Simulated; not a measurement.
# Simulated STM of Pd(110)-(3x1)-Li, hollow site

What would an STM show on Pd(110)-(3x1)-Li, hollow site at several biases?

Main program and level: unnamed code; plane-wave DFT, PBEsol, built-in PAW, in the first sound run; inputs show where later runs differ.

Most raw output is cut from this account.

## Step 1: Starting point

The cell holds 16 atoms: 15 Pd and 1 Li. Cell: a = 3.890 Å, b = 8.252 Å, c = 23.820 Å, α = 90.0°, β = 90.0°, γ = 90.0°. Vacuum lies along c.

## Step 2: Relaxing the slab

The structure is relaxed first, because levels and dipoles at a surface follow the positions of the outer atoms.

Input file input.yaml:

```yaml
crystal:
  lattice:
    - [3.89, 0.0, 0.0]
    - [0.0, 8.2519361364, 0.0]
    - [0.0, 0.0, 23.8201988287]
  atoms:
    - { symbol: Pd, position: [0.0, 0.0, 0.3568400105] }
    - { symbol: Pd, position: [0.0, 0.33333333, 0.3568400105] }
    - { symbol: Pd, position: [0.0, 0.66666667, 0.3568400105] }
    - { symbol: Pd, position: [0.5, 0.16666667, 0.4145776767] }
    - { symbol: Pd, position: [0.5, 0.5, 0.4145776767] }
    - { symbol: Pd, position: [0.5, 0.83333333, 0.4145776767] }
    - { symbol: Pd, position: [0.0, 0.0, 0.4723153429] }
    - { symbol: Pd, position: [0.0, 0.33333333, 0.4723153429] }
    - { symbol: Pd, position: [0.0, 0.66666667, 0.4723153429] }
    - { symbol: Pd, position: [0.5, 0.16666667, 0.5300530092] }
    - { symbol: Pd, position: [0.5, 0.5, 0.5300530092] }
    - { symbol: Pd, position: [0.5, 0.83333333, 0.5300530092] }
    - { symbol: Pd, position: [0.0, 0.0, 0.5877906754] }
    - { symbol: Pd, position: [0.0, 0.33333333, 0.5877906754] }
    - { symbol: Pd, position: [0.0, 0.66666667, 0.5877906754] }
    - { symbol: Li, position: [0.5, 0.1666666667, 0.6431599895] }
kpoints:
  mp_grid: { grid: [7, 4, 1] }
hamiltonian:
  xc: pbesol
scf:
  occupations: { method: fermi_dirac, width: 0.1 }
  convergence: { dr2_threshold: 1.0e-08 }
efield:
  axis: 3
  dipole_correction: true
  ramp_position: 0.97
  ramp_width: 0.06
relax:
  f_tol: 0.015
  max_steps: 90
  constraints: [{ sites: [0, 1, 2, 3, 4, 5] }]
output:
  write_potential: true
  write_density: true
  volumetric_format: npy
```

The run is started by

```
$ dft run input.yaml --threads 4 --pin off --max-ram 6144MiB --backend cpu --events-out ev --progress --plain --runs-dir out
```

Elapsed: 4.1 min, on 4 threads of Arm Neoverse V1, shared host; peak memory 2.8 GiB; 15 min of CPU time.

The steps of the relaxation:

```
step  energy less that of the first step (eV)  largest force component (eV/Å)
   1                                   0.0000                          0.6089
   2                                  -0.1210                          0.1999
   3                                  -0.1283                          0.0267
   4                                  -0.1284                          0.0023
```

Forces are held to the 4 operations that the run works with; a distortion that breaks them can't arise in this run.

The atoms that moved most (Å):

```
atom     dx      dy      dz  length
Li16  0.000   0.000  -0.160   0.160
Pd15  0.000   0.000  -0.118   0.118
Pd14  0.000   0.000  -0.104   0.104
Pd13  0.000   0.000  -0.104   0.104
 Pd9  0.000   0.000  -0.041   0.041
 Pd8  0.000   0.003  -0.040   0.041
 Pd7  0.000  -0.003  -0.040   0.041
Pd11  0.000   0.004   0.031   0.031
```

Final coordinates:

```cif
data_structure
_symmetry_space_group_name_H-M 'P 1'
_symmetry_Int_Tables_number 1
_cell_length_a 3.8900
_cell_length_b 8.2519
_cell_length_c 23.8202
_cell_angle_alpha 90.000
_cell_angle_beta 90.000
_cell_angle_gamma 90.000
_cell_volume 764.63
loop_
_atom_site_label
_atom_site_type_symbol
_atom_site_fract_x
_atom_site_fract_y
_atom_site_fract_z
_atom_site_occupancy
Pd1 Pd 0.00000 0.00000 0.35684 1
Pd2 Pd 0.00000 0.33333 0.35684 1
Pd3 Pd 0.00000 0.66667 0.35684 1
Pd4 Pd 0.50000 0.16667 0.41458 1
Pd5 Pd 0.50000 0.50000 0.41458 1
Pd6 Pd 0.50000 0.83333 0.41458 1
Pd7 Pd 0.00000 0.99959 0.47062 1
Pd8 Pd 0.00000 0.33374 0.47062 1
Pd9 Pd 0.00000 0.66667 0.47061 1
Pd10 Pd 0.50000 0.16667 0.53022 1
Pd11 Pd 0.50000 0.50049 0.53134 1
Pd12 Pd 0.50000 0.83284 0.53134 1
Pd13 Pd 0.00000 0.99994 0.58342 1
Pd14 Pd 0.00000 0.33339 0.58342 1
Pd15 Pd 0.00000 0.66667 0.58282 1
Li16 Li 0.50000 0.16667 0.63645 1
```

This step gave:

```yaml
energy_at_zero_smearing: -103796.1556 eV
work_function_upper_face: 3.605 eV
work_function_lower_face: 4.815 eV
dipole_along_the_normal: 0.2146 e·Å
step_between_the_vacuum_levels: -1.210 eV
```

The relaxation took 4 steps and lowered the energy by 0.13 eV; the largest force on the free atoms ends at 0.0023 eV/Å.

The work function of the upper face is 3.60 eV.

## Step 3: Images and spectra

This step: plane-wave DFT, PBEsol, built-in PAW; Tersoff-Hamann images.

In the Tersoff-Hamann model the current follows the density of the states between the Fermi level and the bias, at the tip's place. That density is a faint tail, so the mesh is dense, empty bands are added and converged tightly, and narrow windows give the spectrum.

Input file input.yaml:

```yaml
crystal:
  lattice:
    - [3.89, 0.0, 0.0]
    - [0.0, 8.2519361364, 0.0]
    - [0.0, 0.0, 23.8201988287]
  atoms:
    - { symbol: Pd, position: [0.0, 1.7e-09, 0.3568400105] }
    - { symbol: Pd, position: [0.0, 0.3333333317, 0.3568400105] }
    - { symbol: Pd, position: [0.0, 0.6666666667, 0.3568400105] }
    - { symbol: Pd, position: [0.5, 0.1666666667, 0.4145776767] }
    - { symbol: Pd, position: [0.5, 0.5000000017, 0.4145776767] }
    - { symbol: Pd, position: [0.5, 0.8333333317, 0.4145776767] }
    - { symbol: Pd, position: [0.0, -0.0004056353, 0.4706194259] }
    - { symbol: Pd, position: [0.0, 0.3337389687, 0.4706194259] }
    - { symbol: Pd, position: [0.0, 0.6666666667, 0.4706068143] }
    - { symbol: Pd, position: [0.5, 0.1666666667, 0.5302228861] }
    - { symbol: Pd, position: [0.5, 0.5004922764, 0.5313362969] }
    - { symbol: Pd, position: [0.5, 0.832841057, 0.5313362969] }
    - { symbol: Pd, position: [0.0, -5.90603e-05, 0.5834172955] }
    - { symbol: Pd, position: [0.0, 0.3333923937, 0.5834172955] }
    - { symbol: Pd, position: [0.0, 0.6666666667, 0.5828182115] }
    - { symbol: Li, position: [0.5, 0.1666666667, 0.6364486573] }
kpoints:
  mp_grid: { grid: [16, 8, 1] }
hamiltonian:
  xc: pbesol
scf:
  occupations: { method: fermi_dirac, width: 0.05 }
  convergence: { dr2_threshold: 1.0e-09 }
  n_extra_bands: 31
efield:
  axis: 3
  dipole_correction: true
  ramp_position: 0.97
  ramp_width: 0.06
output:
  band_densities:
    - { e_range: [-0.2, 0] }
    - { e_range: [-0.7, 0] }
    - { e_range: [-1.5, 0] }
    - { e_range: [0, 0.2] }
    - { e_range: [0, 0.7] }
    - { e_range: [0, 1.5] }
    - { e_range: [-2.0, -1.8] }
    - { e_range: [-1.8, -1.6] }
    - { e_range: [-1.6, -1.4] }
    - { e_range: [-1.4, -1.2] }
    - { e_range: [-1.2, -1.0] }
    - { e_range: [-1.0, -0.8] }
    - { e_range: [-0.8, -0.6] }
    - { e_range: [-0.6, -0.4] }
    - { e_range: [-0.4, -0.2] }
    - { e_range: [0.2, 0.4] }
    - { e_range: [0.4, 0.6] }
    - { e_range: [0.6, 0.8] }
    - { e_range: [0.8, 1.0] }
    - { e_range: [1.0, 1.2] }
    - { e_range: [1.2, 1.4] }
    - { e_range: [1.4, 1.6] }
    - { e_range: [1.6, 1.8] }
    - { e_range: [1.8, 2.0] }
  band_residual_tolerance: 0.0001
  dos: { projected: true, e_range: [-5, 4] }
  write_potential: true
  write_density: true
  volumetric_format: npy
```

Run time: 6.2 min. Hardware: 4 threads; peak memory 4.9 GiB; 24 min of CPU time.

This step gave:

```yaml
energy_at_zero_smearing: -103796.0830 eV
work_function_upper_face: 3.574 eV
work_function_lower_face: 4.798 eV
dipole_along_the_normal: 0.2172 e·Å
decay_constant_at_minus_0p2_v: 1.065 Å⁻¹
decay_constant_at_minus_0p7_v: 1.094 Å⁻¹
decay_constant_at_minus_1p5_v: 1.113 Å⁻¹
decay_constant_at_plus_0p2_v: 0.9377 Å⁻¹
decay_constant_at_plus_0p7_v: 0.9482 Å⁻¹
decay_constant_at_plus_1p5_v: 0.9491 Å⁻¹
step_between_the_vacuum_levels: -1.224 eV
```

Tip height over the top atom over a1 and a2. Constant current at the density 5.229e-05 e/Å^3, sample bias +0.7 V.

Values in Å, 12 rows by 16 columns, each cell a mean:
```
3.53 3.52 3.52 3.51 3.50 3.49 3.48 3.47 3.47 3.48 3.48 3.49 3.50 3.51 3.52 3.53
3.32 3.31 3.31 3.29 3.28 3.27 3.26 3.25 3.25 3.25 3.26 3.27 3.29 3.30 3.31 3.32
3.11 3.11 3.10 3.08 3.06 3.05 3.03 3.02 3.02 3.02 3.04 3.05 3.07 3.09 3.10 3.11
3.02 3.01 3.00 2.98 2.96 2.94 2.92 2.91 2.91 2.91 2.93 2.95 2.97 2.99 3.01 3.01
3.04 3.04 3.03 3.01 2.99 2.97 2.95 2.94 2.94 2.94 2.96 2.98 3.00 3.02 3.03 3.04
3.18 3.18 3.17 3.15 3.14 3.12 3.11 3.10 3.10 3.10 3.11 3.13 3.14 3.16 3.17 3.18
3.41 3.40 3.40 3.39 3.37 3.36 3.35 3.35 3.34 3.35 3.36 3.37 3.38 3.39 3.40 3.41
3.60 3.60 3.60 3.59 3.58 3.57 3.56 3.56 3.56 3.56 3.56 3.57 3.58 3.59 3.60 3.60
3.75 3.75 3.75 3.74 3.73 3.72 3.72 3.71 3.71 3.71 3.72 3.73 3.74 3.74 3.75 3.75
3.82 3.82 3.81 3.80 3.80 3.79 3.78 3.78 3.78 3.78 3.79 3.79 3.80 3.81 3.81 3.82
3.80 3.80 3.79 3.79 3.78 3.77 3.77 3.76 3.76 3.76 3.77 3.77 3.78 3.79 3.80 3.80
3.71 3.70 3.70 3.69 3.68 3.67 3.67 3.66 3.66 3.66 3.67 3.68 3.69 3.70 3.70 3.71
```
Columns: a1 from 0 to 0.963; rows upwards: a2 from 0 to 0.967.

Tip height over the top atom over a1 and a2. Constant current at the density 8.794e-05 e/Å^3, sample bias +1.5 V.

Ten even steps from '_' (2.98 Å) to '@' (3.82 Å), each cell a mean:
```
##########************************************########
******++++++++++++++++++++++++++++++++++++++++++++****
====================----------------==================
------------::::::::::::::::::::::::::::::::----------
::::::::::::................................::::::::::
................________________________..............
..........____________________________________........
..........____________________________________........
................________________________..............
::::::::::::................................::::::::::
--------------::::::::::::::::::::::::::::------------
==========================----========================
********++++++++++++++++++++++++++++++++++++++++******
############********************************##########
%%%%%%%%%%%%%%%%########################%%%%%%%%%%%%%%
@@@@@@@@@@%%%%%%%%%%%%%%%%%%%%%%%%%%%%%%%%%%%%@@@@@@@@
@@@@@@@@@@@@@@@@@@@@@@%%%%%%%%%%%%@@@@@@@@@@@@@@@@@@@@
@@@@@@@@@@@@@@@@@@@@@@@@@@@@@@@@@@@@@@@@@@@@@@@@@@@@@@
@@@@@@@@@@@@@@@@@@@@@@@@@@@@@@@@@@@@@@@@@@@@@@@@@@@@@@
@@@@@@@@@@@@@@@@@@@@@@%%%%%%%%%%%%@@@@@@@@@@@@@@@@@@@@
@@@@@@@@%%%%%%%%%%%%%%%%%%%%%%%%%%%%%%%%%%%%%%%%@@@@@@
%%%%%%%%%%%%%%############################%%%%%%%%%%%%
```
Columns: a1 from 0 to 0.963; rows upwards: a2 from 0 to 0.967.

Tip height over the top atom over a1 and a2. Constant current at the density 3.510e-06 e/Å^3, sample bias -0.2 V.

Values in Å, 12 rows by 16 columns, each cell a mean:
```
3.58 3.57 3.56 3.53 3.50 3.48 3.45 3.43 3.43 3.44 3.46 3.49 3.52 3.54 3.56 3.57
3.35 3.34 3.32 3.29 3.26 3.22 3.19 3.16 3.16 3.17 3.20 3.24 3.27 3.31 3.33 3.35
3.13 3.12 3.09 3.05 3.01 2.96 2.91 2.87 2.87 2.89 2.93 2.98 3.03 3.07 3.10 3.12
3.05 3.03 3.01 2.96 2.91 2.85 2.79 2.75 2.74 2.76 2.81 2.87 2.93 2.99 3.02 3.04
3.06 3.05 3.03 2.99 2.93 2.88 2.82 2.78 2.77 2.79 2.84 2.90 2.96 3.01 3.04 3.06
3.20 3.19 3.17 3.13 3.09 3.05 3.00 2.97 2.97 2.98 3.02 3.07 3.11 3.15 3.18 3.20
3.45 3.44 3.43 3.40 3.37 3.33 3.30 3.28 3.28 3.29 3.32 3.35 3.38 3.41 3.43 3.45
3.65 3.65 3.63 3.61 3.59 3.56 3.54 3.52 3.52 3.52 3.54 3.57 3.60 3.62 3.64 3.65
3.79 3.78 3.77 3.75 3.73 3.71 3.69 3.68 3.68 3.68 3.70 3.72 3.74 3.76 3.78 3.79
3.84 3.84 3.83 3.81 3.79 3.77 3.75 3.74 3.74 3.74 3.76 3.78 3.80 3.82 3.83 3.84
3.83 3.82 3.81 3.79 3.77 3.75 3.74 3.72 3.72 3.73 3.74 3.76 3.78 3.80 3.82 3.83
3.75 3.74 3.73 3.71 3.69 3.66 3.64 3.63 3.63 3.63 3.65 3.67 3.70 3.72 3.73 3.74
```
Columns: a1 from 0 to 0.963; rows upwards: a2 from 0 to 0.967.

Tip height over the top atom over a1 and a2. Constant current at the density 1.858e-05 e/Å^3, sample bias -1.5 V.

Values in Å, 12 rows by 16 columns, each cell a mean:
```
3.55 3.55 3.54 3.53 3.51 3.49 3.48 3.47 3.46 3.47 3.48 3.50 3.52 3.53 3.54 3.55
3.39 3.38 3.37 3.36 3.34 3.32 3.30 3.29 3.29 3.29 3.31 3.33 3.34 3.36 3.38 3.39
3.23 3.22 3.21 3.19 3.17 3.15 3.12 3.11 3.11 3.12 3.13 3.15 3.18 3.20 3.22 3.23
3.16 3.15 3.14 3.12 3.09 3.07 3.04 3.03 3.02 3.03 3.05 3.08 3.10 3.13 3.14 3.16
3.18 3.17 3.16 3.14 3.11 3.09 3.06 3.05 3.05 3.05 3.07 3.10 3.12 3.15 3.16 3.17
3.28 3.28 3.27 3.25 3.23 3.20 3.18 3.17 3.17 3.18 3.19 3.21 3.23 3.26 3.27 3.28
3.46 3.45 3.44 3.43 3.41 3.39 3.38 3.37 3.36 3.37 3.38 3.40 3.42 3.44 3.45 3.46
3.61 3.61 3.60 3.59 3.57 3.55 3.54 3.53 3.53 3.53 3.55 3.56 3.58 3.59 3.61 3.61
3.73 3.73 3.72 3.70 3.69 3.67 3.65 3.65 3.64 3.65 3.66 3.68 3.69 3.71 3.72 3.73
3.78 3.77 3.76 3.75 3.73 3.72 3.70 3.69 3.69 3.70 3.71 3.72 3.74 3.76 3.77 3.77
3.76 3.76 3.75 3.74 3.72 3.70 3.69 3.68 3.68 3.68 3.69 3.71 3.73 3.74 3.75 3.76
3.69 3.69 3.68 3.67 3.65 3.63 3.62 3.61 3.61 3.61 3.62 3.64 3.66 3.67 3.68 3.69
```
Columns: a1 from 0 to 0.963; rows upwards: a2 from 0 to 0.967.

Density over a1 and a2. Constant height 3.5 Å over the top atom, sample bias -0.2 V.

Ten even steps from '0' (0.78 × 1e-6 e/Å³) to '9' (7.51 × 1e-6 e/Å³), each cell a mean:
```
555555444443333334444455555
444433333322222222333333444
222222222211111111222222222
111111111111000011111111111
111111000000000000000011111
000000000000000000000000000
000000000000000000000000000
000000000000000000000000000
000000000000000000000000000
111111000000000000000011111
111111111111100111111111111
333222222221111112222222233
444443333332222223333334444
555555544444433444444555555
777766666555555555566666777
888887777666666666677778888
999998887777777777778889999
999999888877777777888899999
999999888877777777888899999
999988887777766777778888999
888887777666666666677778888
777766665555555555556666777
```
Columns: a1 from 0 to 0.963; rows upwards: a2 from 0 to 0.967.

The local density of states 4 A over the top atom by energy, zero at the Fermi level; values in e/(Å³ eV):

```
energy (eV)  mean over the cell  over Li (atom 16)  over Pd (atom 13)
      -1.90              6.6e-7             1.4e-6             9.8e-7
      -1.70              2.2e-6             4.3e-6             3.3e-6
      -1.50              1.2e-6             1.9e-6             1.6e-6
      -1.30              2.6e-6             4.5e-6             3.5e-6
      -1.10              2.6e-6             3.7e-6             3.6e-6
      -0.90              7.6e-6             1.2e-5             9.9e-6
      -0.70              3.1e-6             3.4e-6             4.2e-6
      -0.50              4.5e-6             7.5e-6             6.3e-6
      -0.30              3.5e-6             5.3e-6             5.1e-6
      -0.10              6.1e-6             1.0e-5             9.2e-6
       0.10              3.5e-5             5.8e-5             4.5e-5
       0.30              4.1e-5             7.4e-5             5.6e-5
       0.50              1.9e-5             3.1e-5             2.6e-5
       0.70              1.9e-5             2.4e-5             2.3e-5
       0.90              1.7e-5             2.3e-5             2.2e-5
       1.10              1.6e-5             2.4e-5             2.3e-5
       1.30              2.1e-5             3.4e-5             3.1e-5
       1.50              2.9e-5             5.3e-5             4.3e-5
       1.70              6.1e-5             1.2e-4             8.4e-5
       1.90              4.2e-4             7.3e-4             5.5e-4
```

States from -0.7 to 0 eV. Table of planar mean of the window's density by height over the top atom:

```
height over the top atom (Å)  planar mean of the window's density (e/Å³)
                        1.50                                      6.3e-4
                        1.75                                      3.8e-4
                        2.00                                      2.2e-4
                        2.25                                      1.3e-4
                        2.50                                      7.7e-5
                        2.75                                      4.5e-5
                        3.00                                      2.6e-5
                        3.25                                      1.5e-5
                        3.50                                      8.9e-6
                        3.75                                      5.2e-6
                        4.00                                      3.0e-6
                        4.25                                      1.7e-6
                        4.50                                      1.0e-6
                        4.75                                      5.8e-7
                        5.00                                      3.3e-7
                        5.25                                      1.9e-7
                        5.50                                      1.1e-7
                        5.75                                      6.4e-8
                        6.00                                      3.7e-8
                        6.25                                      2.2e-8
                        6.50                                      1.3e-8
                        6.75                                      7.4e-9
                        7.00                                      4.3e-9
```

Projected DOS per atom over height of the atomic layer and energy from the Fermi level. Layers: Pd3 Pd3 Pd3 Pd3 Pd3 Li from below.

Ten even steps from '_' (0.01 states/eV) to '@' (2.99 states/eV), each cell a mean:
```
____________
____________
____________
____________
____________
____________
____________
____________
____________
++++**++==..
@@##**####__
%%**==**%%__
%%******##__
@@--++--%%__
##======%%__
%%%%####%%__
++++**++++__
##@@==##**__
::==--++++__
::******--__
..++@@++::__
..==##++..__
```
Columns: height of the atomic layer (Å) from 8.5 to 15.2 (not evenly spaced); rows upwards: energy from the Fermi level (eV) from -4.97 to 3.92.

Band density in the cb plane at fractional x = 0.500, with atoms of Pd and Li within 0.2 Å of it.

Values in Å⁻³, 12 rows by 16 columns, each cell a mean:
```
0.00 0.00 0.00 0.04 0.01 0.01 0.04 0.00 0.00 0.00 0.00 0.00 0.00 0.00 0.00 0.00
0.00 0.00 0.02 0.22 0.04 0.04 0.20 0.02 0.00 0.00 0.00 0.00 0.00 0.00 0.00 0.00
0.00 0.00 0.01 0.18 0.04 0.04 0.16 0.01 0.00 0.00 0.00 0.00 0.00 0.00 0.00 0.00
0.00 0.00 0.00 0.02 0.00 0.00 0.02 0.00 0.00 0.00 0.00 0.00 0.00 0.00 0.00 0.00
0.00 0.00 0.00 0.04 0.01 0.01 0.04 0.00 0.00 0.00 0.00 0.00 0.00 0.00 0.00 0.00
0.00 0.00 0.02 0.22 0.04 0.04 0.20 0.02 0.00 0.00 0.00 0.00 0.00 0.00 0.00 0.00
0.00 0.00 0.02 0.18 0.03 0.03 0.16 0.01 0.00 0.00 0.00 0.00 0.00 0.00 0.00 0.00
0.00 0.00 0.00 0.02 0.00 0.00 0.02 0.00 0.00 0.00 0.00 0.00 0.00 0.00 0.00 0.00
0.00 0.00 0.01 0.04 0.01 0.01 0.04 0.00 0.00 0.00 0.00 0.00 0.00 0.00 0.00 0.00
0.00 0.00 0.02 0.22 0.04 0.04 0.17 0.01 0.00 0.00 0.00 0.00 0.00 0.00 0.00 0.00
0.00 0.00 0.02 0.18 0.04 0.03 0.14 0.01 0.00 0.00 0.00 0.00 0.00 0.00 0.00 0.00
0.00 0.00 0.00 0.02 0.00 0.00 0.01 0.00 0.00 0.00 0.00 0.00 0.00 0.00 0.00 0.00
```
Columns run along c (16.0 Å, from fractional 0.27 to 0.95 of the cell), rows up along b (8.3 Å). Atoms in or near the plane, at fractional coordinates: Pd at (0.41, 0.17), Pd at (0.41, 0.50), Pd at (0.41, 0.83), Pd at (0.53, 0.17), Pd at (0.53, 0.50), Pd at (0.53, 0.83), Li at (0.64, 0.17).

Band density in the cb plane at fractional x = 0.500, with atoms of Pd and Li within 0.2 Å of it.

Values in units of 1e-1 Å⁻³, 12 rows by 16 columns, each cell a mean:
```
0.0 0.1 0.2 1.4 0.4 0.4 1.3 0.2 0.0 0.0 0.0 0.0 0.0 0.0 0.0 0.0
0.0 0.0 1.1 8.3 2.3 2.6 8.0 1.1 0.0 0.0 0.0 0.0 0.0 0.0 0.0 0.0
0.0 0.0 0.8 6.3 1.7 1.9 6.0 0.8 0.0 0.0 0.0 0.0 0.0 0.0 0.0 0.0
0.0 0.1 0.1 0.6 0.2 0.2 0.5 0.1 0.0 0.0 0.0 0.0 0.0 0.0 0.0 0.0
0.0 0.1 0.2 1.4 0.4 0.4 1.3 0.2 0.0 0.0 0.0 0.0 0.0 0.0 0.0 0.0
0.0 0.0 1.1 8.3 2.3 2.6 8.1 1.1 0.0 0.0 0.0 0.0 0.0 0.0 0.0 0.0
0.0 0.0 0.9 6.3 1.7 1.8 5.9 0.8 0.0 0.0 0.0 0.0 0.0 0.0 0.0 0.0
0.0 0.1 0.1 0.6 0.2 0.2 0.5 0.1 0.1 0.0 0.0 0.0 0.0 0.0 0.0 0.0
0.0 0.1 0.2 1.4 0.4 0.4 1.2 0.2 0.1 0.0 0.0 0.0 0.0 0.0 0.0 0.0
0.0 0.0 1.1 8.1 2.2 2.2 6.8 0.8 0.0 0.0 0.0 0.0 0.0 0.0 0.0 0.0
0.0 0.0 0.8 6.2 1.7 1.6 5.1 0.6 0.0 0.0 0.0 0.0 0.0 0.0 0.0 0.0
0.0 0.1 0.1 0.6 0.2 0.2 0.5 0.1 0.1 0.0 0.0 0.0 0.0 0.0 0.0 0.0
```
Columns run along c (16.0 Å, from fractional 0.27 to 0.95 of the cell), rows up along b (8.3 Å). Atoms in or near the plane, at fractional coordinates: Pd at (0.41, 0.17), Pd at (0.41, 0.50), Pd at (0.41, 0.83), Pd at (0.53, 0.17), Pd at (0.53, 0.50), Pd at (0.53, 0.83), Li at (0.64, 0.17).

(Part 1 of 2 ends here.)

[Logs are printed without paths, hosts, clocks, repeated set-up lines and the standing remarks that a program may print on its own settings, such as how far it seeks lower states.]

[Hosts, paths, dates, database ids (printed as entryN), source tags and the programs' standing remarks are cut or masked in the printed files.]
